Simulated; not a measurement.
# ScCl3 monolayer in a perpendicular field

Wanted: the out-of-plane response of the ScCl3 monolayer. A positive field points along +c.

Calculated with an electronic-structure code; plane-wave DFT, PBE-D3(BJ), built-in PAW, in the first sound run; inputs show where later runs differ.

This is a report of a sequence of runs, with most program output left out.

## Step 1: Set-up

The cell holds 8 atoms: 6 Cl and 2 Sc. Its edges and angles: a = 6.703 Å, b = 6.702 Å, c = 37.156 Å, α = 90.0°, β = 90.0°, γ = 120.0°. Vacuum lies along c.

## Step 2: Relaxation

The starting cell is a guess, so the in-plane lattice and the atoms are relaxed first, with the slab cut off from its images along the normal.

input.yaml

```yaml
crystal:
  lattice:
    - [6.7025, 0.0, 0.0]
    - [-3.35125, 5.8045352689, 0.0]
    - [0.0, 0.0, 37.1563400016]
  atoms:
    - { symbol: Cl, position: [0.64, 0.0, 0.458871891] }
    - { symbol: Cl, position: [0.0, 0.64, 0.458871891] }
    - { symbol: Cl, position: [0.36, 0.36, 0.458871891] }
    - { symbol: Sc, position: [0.3333333333, 0.6666666667, 0.5] }
    - { symbol: Sc, position: [0.6666666667, 0.3333333333, 0.5] }
    - { symbol: Cl, position: [0.36, 0.0, 0.541128109] }
    - { symbol: Cl, position: [0.0, 0.36, 0.541128109] }
    - { symbol: Cl, position: [0.64, 0.64, 0.541128109] }
  periodic: [true, true, false]
kpoints:
  mp_grid: { grid: [6, 6, 1] }
hamiltonian:
  xc: pbe
  dispersion: d3bj
scf:
  occupations: { method: fermi_dirac, width: 0.05 }
  convergence: { dr2_threshold: 1.0e-09 }
relax:
  f_tol: 0.004
  max_steps: 90
  cell: {}
output:
  write_potential: true
  write_density: true
  volumetric_format: npy
```

The run is started by

```bash
dft run input.yaml --threads 4 --pin off --max-ram 12288MiB --backend cpu --events-out ev --progress --plain --runs-dir out
```

Run time: 51 s. Hardware: 4 threads of Intel Xeon Platinum 8375C at 2.90GHz (Ice Lake), shared host; peak memory 2.1 GiB.

Relaxation path:

| step | energy less that of the first step (eV) | largest force component (eV/Å) | volume (Å³) |
| --- | --- | --- | --- |
| 1 | 0.0000 | 1.0243 | 1445.56 |
| 2 | -0.6513 | 0.3836 | 1416.45 |
| 3 | -0.7819 | 0.0394 | 1374.42 |
| 4 | -0.8233 | 0.0501 | 1326.57 |
| 5 | -0.8306 | 0.0184 | 1309.77 |
| 6 | -0.8312 | 0.0010 | 1305.86 |
| 7* | -0.8304 | 0.0009 | 1305.86 |

Relaxation steps marked * repeat the geometry before them on a plane-wave basis chosen anew for their cell, so energy and pressure can jump there.

Forces are held to the 12 operations that the run works with; a distortion that breaks them can't arise in this run.

| cell as run | before | after | change |
| --- | --- | --- | --- |
| a (Å) | 6.703 | 6.370 | -5.0 % |
| b (Å) | 6.702 | 6.370 | -5.0 % |

The atoms that moved most (Å, along periodic axes as changes of fractional coordinates times the final cell, across vacuum about the mean position):

| atom | dx | dy | dz | length |
| --- | --- | --- | --- | --- |
| Cl6 | -0.008 | 0.000 | -0.105 | 0.105 |
| Cl7 | 0.004 | -0.007 | -0.105 | 0.105 |
| Cl8 | 0.004 | 0.007 | -0.105 | 0.105 |
| Cl2 | -0.004 | 0.007 | 0.105 | 0.105 |
| Cl3 | -0.004 | -0.007 | 0.105 | 0.105 |
| Cl1 | 0.008 | 0.000 | 0.105 | 0.105 |

This step gave:

```
gap on the k-mesh : 3.866 eV
```

The lattice constant a goes from 6.703 to 6.370 Å.

## Step 3: Atoms held, field 0, start network

A sawtooth potential applies the field, turning back in the middle of the vacuum. With the dipole correction the typed value is the field outside the slab. The induced dipole is small, so the SCF threshold is tight.

The cell differs from the one that the last finished run ended in (c 37.156 → 20.846 Å).

input.yaml

```yaml
crystal:
  lattice:
    - [6.3704090283, 0.0, 0.0]
    - [-3.1852045142, 5.516936051, 0.0]
    - [0.0, 0.0, 20.8464480067]
  atoms:
    - { symbol: Cl, position: [0.6411926181, 0.0, 0.4317282252] }
    - { symbol: Cl, position: [0.0, 0.6411926181, 0.4317282252] }
    - { symbol: Cl, position: [0.3588073819, 0.3588073819, 0.4317282252] }
    - { symbol: Sc, position: [0.3333333333, 0.6666666667, 0.5] }
    - { symbol: Sc, position: [0.6666666667, 0.3333333333, 0.5] }
    - { symbol: Cl, position: [0.3588073819, 0.0, 0.5682717748] }
    - { symbol: Cl, position: [0.0, 0.3588073819, 0.5682717748] }
    - { symbol: Cl, position: [0.6411926181, 0.6411926181, 0.5682717748] }
kpoints:
  mp_grid: { grid: [12, 12, 1] }
  band_path:
    path: [[0, 0, 0], [0.5, 0, 0], [0.33333333, 0.33333333, 0], [0, 0, 0]]
    npoints: 16
hamiltonian:
  xc: pbe
  dispersion: d3bj
scf:
  occupations: { method: fermi_dirac, width: 0.05 }
  convergence: { dr2_threshold: 1.0e-10 }
efield:
  axis: 3
  dipole_correction: true
  ramp_position: 0.97
  ramp_width: 0.06
  amplitude: 0
output:
  dos: { projected: true, e_range: [-6, 5] }
  bader: true
  write_potential: true
  write_density: true
  volumetric_format: npy
  elf: true
```

Wall time 32 s (4 threads); peak memory 1.6 GiB; 2.1 min of CPU time.

This step gave:

| Quantity | Value |
| --- | --- |
| dipole along the normal | -3.51e-6 e·Å |
| gap along the path | 3.866 eV |
| smallest direct gap along the path | 3.866 eV |
| ionisation energy, upper face | 8.156 eV |
| electron affinity, upper face | 4.290 eV |
| gap, the smaller of path and mesh | 3.866 eV |

Running mean over a fixed 2.8 Å (it still follows the layers) of the planar mean; the ramp of the sawtooth is left out. Table of electron's electrostatic potential energy less the Fermi level by z:

z (Å), electron's electrostatic potential energy less the Fermi level (eV) and a bar from the least value:
```
     2.90       6.23 ##############################
     3.33       6.23 ##############################
     3.76       6.23 ##############################
     4.05       6.23 ##############################
     4.49       6.23 ##############################
     4.92       6.23 ##############################
     5.36       6.23 ##############################
     5.79       6.22 ##############################
     6.08       6.21 ##############################
     6.51       6.14 ##############################
     6.95       5.81 #############################
     7.38       4.68 #########################
     7.82       2.95 ####################
     8.25       1.37 ###############
     8.54       0.51 ############
     8.98      -1.03 ########
     9.41      -2.58 ###
     9.84      -3.38 #
    10.28      -3.55 
    10.57      -3.55 
    11.00      -3.38 #
    11.44      -2.58 ###
    11.87      -1.03 ########
    12.31       0.51 ############
    12.59       1.37 ###############
    13.03       2.95 ####################
    13.46       4.68 #########################
    13.90       5.81 #############################
    14.33       6.14 ##############################
    14.77       6.21 ##############################
    15.06       6.22 ##############################
    15.49       6.23 ##############################
    15.92       6.23 ##############################
    16.36       6.23 ##############################
    16.79       6.23 ##############################
    17.08       6.23 ##############################
    17.52       6.23 ##############################
    17.95       6.23 ##############################
```

The density of states has structure finer than the step of the table below, so its rows give means over 0.2 eV, whole bins alone (the curve runs from -6 to 3.51 eV). Peaks (eV: height): -4.59: 41.7, -3.96: 54.1, -3.63: 62.9, -2.20: 31.6, -2.06: 65.3, 2.44: 31.1, 2.71: 36.7.

Density of states against energy, zero at the Fermi level of the run, which the smearing sets inside the gap; means over each step:

| energy (eV) | density of states (states/eV a cell) |
| --- | --- |
| -4.8 | 0 |
| -4.6 | 9.25 |
| -4.4 | 3.32 |
| -4.2 | 8.10 |
| -4.0 | 21.3 |
| -3.8 | 11.7 |
| -3.6 | 20.9 |
| -3.4 | 10.0 |
| -3.2 | 4.95 |
| -3.0 | 9.63 |
| -2.8 | 10.1 |
| -2.6 | 14.7 |
| -2.4 | 15.4 |
| -2.2 | 14.0 |
| -2.0 | 19.7 |
| -1.8 | 7.3e-4 |
| -1.6 | 0 |
| -1.4 | 0 |
| -1.2 | 0 |
| -1.0 | 0 |
| -0.8 | 0 |
| -0.6 | 0 |
| -0.4 | 0 |
| -0.2 | 0 |
| 0.0 | 0 |
| 0.2 | 0 |
| 0.4 | 0 |
| 0.6 | 0 |
| 0.8 | 0 |
| 1.0 | 0 |
| 1.2 | 0 |
| 1.4 | 0 |
| 1.6 | 0 |
| 1.8 | 0 |
| 2.0 | 13.8 |
| 2.2 | 10.7 |
| 2.4 | 12.3 |
| 2.6 | 14.4 |
| 2.8 | 4.54 |
| 3.0 | 0 |

Projected DOS per atom over height of the atomic layer and energy from the Fermi level. Layers: Cl3 Sc2 Cl3 from below.

Ten even steps from '0' (0.0 states/eV) to '9' (6.2 states/eV), each cell a mean:
```
000
030
090
060
000
000
000
000
000
000
000
000
202
404
303
101
313
313
101
000
000
000
```
Columns: height of the atomic layer (Å) from 9 to 11.8; rows upwards: energy from the Fermi level (eV) from -5.96 to 3.49.

The electronic bands at the labelled points (eV, zero at the Fermi level of the run, which the smearing sets inside the gap):

| point | band 29 | band 30 | band 31 | band 32 | band 33 | band 34 | band 35 | band 36 |
| --- | --- | --- | --- | --- | --- | --- | --- | --- |
| Γ | -2.09 | -2.09 | -1.93 | -1.93 | 2.27 | 2.27 | 2.29 | 2.34 |
| halfway | -2.38 | -2.15 | -2.05 | -1.99 | 2.10 | 2.12 | 2.30 | 2.47 |
| M | -2.31 | -2.20 | -2.05 | -1.92 | 1.94 | 2.01 | 2.33 | 2.40 |
| halfway | -2.26 | -2.21 | -2.05 | -2.01 | 1.95 | 1.98 | 2.28 | 2.43 |
| K | -2.33 | -2.23 | -2.07 | -2.07 | 1.95 | 1.95 | 2.23 | 2.46 |
| halfway | -2.22 | -2.19 | -2.05 | -2.05 | 2.08 | 2.08 | 2.29 | 2.46 |
| Γ | -2.09 | -2.09 | -1.93 | -1.93 | 2.27 | 2.27 | 2.29 | 2.34 |

Electrostatic potential energy in the ca plane at fractional y = 0.333, with atoms of Cl and Sc within 0.2 Å of it. With pseudopotentials it is smooth inside the atoms' cores, unlike the true potential.

Ten even steps from '0' (-43 eV) to '9' (3 eV), each cell a mean:
```
99999999999999999999999998300059999999999999
99999999999999999999999888621379999999999999
99999999999999999999988767777899999999999999
99999999999999999999986323688999999999999999
99999999999999999999873000478999999999999999
99999999999999999999862000378999999999999999
99999999999999999999874000478999999999999999
99999999999999999999886434689999999999999999
99999999999999999997677777899999999999999999
99999999999999999972016889999999999999999999
99999999999999999840003899999999999999999999
99999999999999999950004899999999999999999999
99999999999999999973237999999999999999999999
99999999999999999998789999999999999999999999
99999999999999999999999999877899999999999999
99999999999999999999999998621379999999999999
99999999999999999999999998300059999999999999
```
Columns run along c (16.0 Å, from fractional 0.08 to 0.85 of the cell; values clipped at the 3rd and 97th percentile), rows up along a (6.4 Å). Atoms in or near the plane, at fractional coordinates: Cl at (0.43, 0.36), Sc at (0.50, 0.67), Cl at (0.57, 0.00).

ELF in the ca plane at fractional y = 0.333, with atoms of Cl and Sc within 0.2 Å of it. It is the smooth field of the valence electrons, not physical close to the nuclei.

Values, 9 rows by 16 columns, each cell a mean:
```
0.00 0.00 0.00 0.00 0.00 0.00 0.02 0.05 0.11 0.74 0.76 0.71 0.14 0.00 0.00 0.00
0.00 0.00 0.00 0.00 0.00 0.00 0.02 0.06 0.19 0.40 0.70 0.37 0.04 0.00 0.00 0.00
0.00 0.00 0.00 0.00 0.00 0.00 0.01 0.06 0.52 0.47 0.08 0.02 0.00 0.00 0.00 0.00
0.00 0.00 0.00 0.00 0.00 0.01 0.11 0.20 0.53 0.42 0.04 0.01 0.00 0.00 0.00 0.00
0.00 0.00 0.00 0.00 0.00 0.12 0.62 0.79 0.37 0.07 0.06 0.01 0.00 0.00 0.00 0.00
0.00 0.00 0.00 0.00 0.01 0.26 0.81 0.66 0.68 0.06 0.03 0.01 0.00 0.00 0.00 0.00
0.00 0.00 0.00 0.00 0.01 0.21 0.77 0.82 0.63 0.07 0.10 0.03 0.00 0.00 0.00 0.00
0.00 0.00 0.00 0.00 0.00 0.05 0.35 0.58 0.24 0.50 0.74 0.41 0.04 0.00 0.00 0.00
0.00 0.00 0.00 0.00 0.00 0.00 0.01 0.04 0.13 0.77 0.75 0.71 0.14 0.00 0.00 0.00
```
Columns run along c (16.0 Å, from fractional 0.08 to 0.85 of the cell), rows up along a (6.4 Å). Atoms in or near the plane, at fractional coordinates: Cl at (0.43, 0.36), Sc at (0.50, 0.67), Cl at (0.57, 0.00).

Valence density in the ca plane at fractional y = 0.333, with atoms of Cl and Sc within 0.2 Å of it. It is the smooth field of the valence electrons, not physical close to the nuclei.

Ten steps, logarithmic in the rise over the least value, from '0' (0.0 e/Å³) to '9' (7.2 e/Å³), each cell a mean:
```
00000000000000000000000124665653100000000000
00000000000000000000111123566642000000000000
00000000000000000001111233445421000000000000
00000000000000000001124676432210000000000000
00000000000000000000126898521100000000000000
00000000000000000000137999621000000000000000
00000000000000000001126898521000000000000000
00000000000000000012334565311100000000000000
00000000000000000134554322111100000000000000
00000000000000001256665321111000000000000000
00000000000000001366566421000000000000000000
00000000000000001356666421000000000000000000
00000000000000001246665311011000000000000000
00000000000000000124443211222210000000000000
00000000000000000011221112345431000000000000
00000000000000000000000113566642000000000000
00000000000000000000000124665653100000000000
```
Columns run along c (16.0 Å, from fractional 0.08 to 0.85 of the cell), rows up along a (6.4 Å). Atoms in or near the plane, at fractional coordinates: Cl at (0.43, 0.36), Sc at (0.50, 0.67), Cl at (0.57, 0.00).

The gap is 3.87 eV, with the valence edge 8.16 eV and the conduction edge 4.29 eV under the upper vacuum level.

## Step 4: Single point, field 0.1 V/Å

Edit input.yaml of step 3 so:

```diff
@@ -28,8 +28,6 @@
   dipole_correction: true
-  ramp_position: 0.97
-  ramp_width: 0.06
-  amplitude: 0
+  ramp_position: 0.9386
+  ramp_width: 0.1228
+  amplitude: 0.1
 output:
-  dos: { projected: true, e_range: [-6, 5] }
-  bader: true
   write_potential: true
@@ -37,2 +35 @@
   volumetric_format: npy
-  elf: true
```

Wall time 19 s (4 threads); peak memory 1.4 GiB; 74 s of CPU time.

The dipole is 0.0774 e·Å, and the gap 3.865 eV.

## Step 5: Atoms held, field -0.1 V/Å

Edit input.yaml of step 4 so:

```diff
@@ -30,3 +30,3 @@
   ramp_width: 0.1228
-  amplitude: 0.1
+  amplitude: -0.1
 output:
```

It took 19 s on 4 threads; peak memory 1.4 GiB; 74 s of CPU time.

The dipole is -0.0774 e·Å, and the gap 3.865 eV.

## Step 6: Atoms held, field 0.5 V/Å

Edit input.yaml of step 5 so:

```diff
@@ -28,5 +28,5 @@
   dipole_correction: true
-  ramp_position: 0.9386
-  ramp_width: 0.1228
-  amplitude: -0.1
+  ramp_position: 0.8602
+  ramp_width: 0.2795
+  amplitude: 0.5
 output:
```

It took 20 s on 4 threads; peak memory 1.4 GiB; 79 s of CPU time.

The dipole is 0.387 e·Å, and the gap 3.834 eV.

## Step 7: Single point, field -0.3 V/Å

Edit input.yaml of step 6 so:

```diff
@@ -28,6 +28,8 @@
   dipole_correction: true
-  ramp_position: 0.8602
-  ramp_width: 0.2795
-  amplitude: 0.5
+  ramp_position: 0.9352
+  ramp_width: 0.1297
+  amplitude: -0.3
 output:
+  dos: { projected: true, e_range: [-6, 5] }
+  bader: true
   write_potential: true
@@ -35 +37,2 @@
   volumetric_format: npy
+  elf: true
```

Run time: 33 s. Hardware: 4 threads; peak memory 1.6 GiB; 2.2 min of CPU time.

The dipole is -0.232 e·Å, and the gap 3.855 eV.

## Step 8: Response, atoms held

This step: plane-wave DFT, PBE-D3(BJ), built-in PAW; response to a field along the normal, atoms held.

The dipoles give the slope, and the difference of two potentials shows where the field is screened.

This step gave:

```yaml
equivalent_conductor_thickness_p_eps_0ae: 3.986 Å
distance_between_the_outer_atoms: 2.846 Å
```

The dipole of the cell by applied field:

| applied field (V/Å) | dipole of the cell (e·Å) |
| --- | --- |
| -0.300 | -0.232 |
| -0.100 | -0.0774 |
| 0.000 | -3.5e-6 |
| 0.100 | 0.0774 |
| 0.500 | 0.387 |

Local field over the applied field, running mean. From the potentials at -0.1 and 0.1 V/Å; running mean over 2.5 Å. Local field over applied field against z:

z (Å), local field over applied field and a bar from the least value:
```
     4.05      1.000 ##############################
     4.34      1.000 ##############################
     4.78      0.999 ##############################
     5.07      0.999 ##############################
     5.50      0.996 ##############################
     5.79      0.992 ##############################
     6.08      0.983 #############################
     6.51      0.955 ############################
     6.80      0.917 ###########################
     7.09      0.859 #########################
     7.53      0.737 ####################
     7.82      0.643 #################
     8.25      0.497 ###########
     8.54      0.408 ########
     8.83      0.332 #####
     9.27      0.253 ##
     9.55      0.223 #
     9.84      0.208 
    10.28      0.198 
    10.57      0.198 
    11.00      0.208 
    11.29      0.223 #
    11.58      0.253 ##
    12.02      0.332 #####
    12.31      0.408 ########
    12.59      0.497 ###########
    13.03      0.643 #################
    13.32      0.737 ####################
    13.75      0.859 #########################
    14.04      0.917 ###########################
    14.33      0.955 ############################
    14.77      0.983 #############################
    15.06      0.992 ##############################
    15.35      0.996 ##############################
    15.78      0.999 ##############################
    16.07      0.999 ##############################
    16.50      1.000 ##############################
    16.79      1.000 ##############################
```

Electrons, planar mean, per unit field. Table of induced electron density by z:

| z (Å) | induced electron density (e/Å³ per V/Å) |
| --- | --- |
| 4.5 | 8.7e-7 |
| 5.0 | 3.6e-6 |
| 5.5 | 1.4e-5 |
| 6.0 | 5.3e-5 |
| 6.5 | 1.9e-4 |
| 7.0 | 6.1e-4 |
| 7.5 | 0.00170 |
| 8.0 | 0.00340 |
| 8.5 | 0.00277 |
| 9.0 | 9.0e-4 |
| 9.5 | -5.3e-4 |
| 10.0 | -0.00116 |
| 10.5 | 1.9e-4 |
| 11.0 | 0.00140 |
| 11.5 | 1.4e-5 |
| 12.0 | -0.00139 |
| 12.5 | -0.00337 |
| 13.0 | -0.00292 |
| 13.5 | -0.00126 |
| 14.0 | -4.3e-4 |
| 14.5 | -1.3e-4 |
| 15.0 | -3.6e-5 |
| 15.5 | -9.2e-6 |
| 16.0 | -2.3e-6 |
| 16.5 | -5.7e-7 |

The smaller of the gaps on the path and on the k-mesh, counted as 0 under 0.03 eV; in a wide-gap layer a fall can come from a state in the tilted vacuum. The gap by applied field:

| applied field (V/Å) | gap (eV) |
| --- | --- |
| -0.300 | 3.85 |
| -0.100 | 3.86 |
| 0.000 | 3.87 |
| 0.100 | 3.86 |
| 0.500 | 3.83 |

By hand: between -0.1 and 0.1 V/Å the dipole changes by 0.1548 e·Å, a slope of 0.7742 e·Å²/V. A perfect conductor of thickness t has p = ε₀AEt, so t = 180.95 × 0.7742 / 35.145 = 3.99 Å (e/ε₀ = 180.95 V·Å, A in Å²).

The induced dipole is that of a conductor 3.99 Å thick.

## Step 9: Field on, atoms free, field 0.1 V/Å

This step: plane-wave DFT, PBE-D3(BJ), built-in PAW.

Now the atoms may follow the field. A weak field makes forces of meV/Å to tens of meV/Å, so the force tolerance is set well below the usual one.

input.yaml, the sections that differ from step 7:

```yaml
kpoints:
  mp_grid: { grid: [6, 6, 1] }
efield:
  axis: 3
  dipole_correction: true
  ramp_position: 0.9386
  ramp_width: 0.1228
  amplitude: 0.1
relax:
  f_tol: 0.001
  max_steps: 60
output:
  write_potential: true
  write_density: true
  volumetric_format: npy
# crystal, hamiltonian, scf: as in step 7
```

The job ended after 10 s (4 threads; peak memory 1.1 GiB; 38 s of CPU time).

No atom moved by 0.005 Å in the relaxation.

This step gave:

| Property | Result |
| --- | --- |
| gap on the k-mesh | 3.866 eV |
| dipole along the normal | 0.08497 e·Å |

The relaxation took 3 steps and lowered the energy by 3.8e-4 eV; the largest force on the free atoms ends at 3.2e-4 eV/Å.

The dipole is 0.0850 e·Å, and the gap on the mesh 3.866 eV.

## Step 10: Relaxing in the field, field -0.1 V/Å

The opposite sign, again from the field-free geometry; the difference of the two cancels what relaxes without a field.

Edit input.yaml of step 9 so:

```diff
@@ -27,3 +27,3 @@
   ramp_width: 0.1228
-  amplitude: 0.1
+  amplitude: -0.1
 relax:
```

Run time: 10 s. Hardware: 4 threads; peak memory 1.1 GiB.

No atom moved by 0.005 Å in the relaxation.

This step gave:

- dipole along the normal: -0.08497 e·Å

The relaxation took 3 steps and lowered the energy by 3.8e-4 eV; the largest force on the free atoms ends at 3.2e-4 eV/Å.

The dipole is -0.0850 e·Å, and the gap on the mesh 3.866 eV.

(Continued in part 2 of 2.)

[Logs are printed without paths, hosts, clocks, repeated set-up lines and the standing remarks that a program may print on its own settings, such as how far it seeks lower states.]

[Hosts, paths, dates, database ids (printed as entryN), source tags and the programs' standing remarks are cut or masked in the printed files.]

[Maps of the electrostatic potential energy from the program leave out the sawtooth potential of an applied field or a dipole correction, so their vacuum need not be flat; planar profiles and work functions include it.]
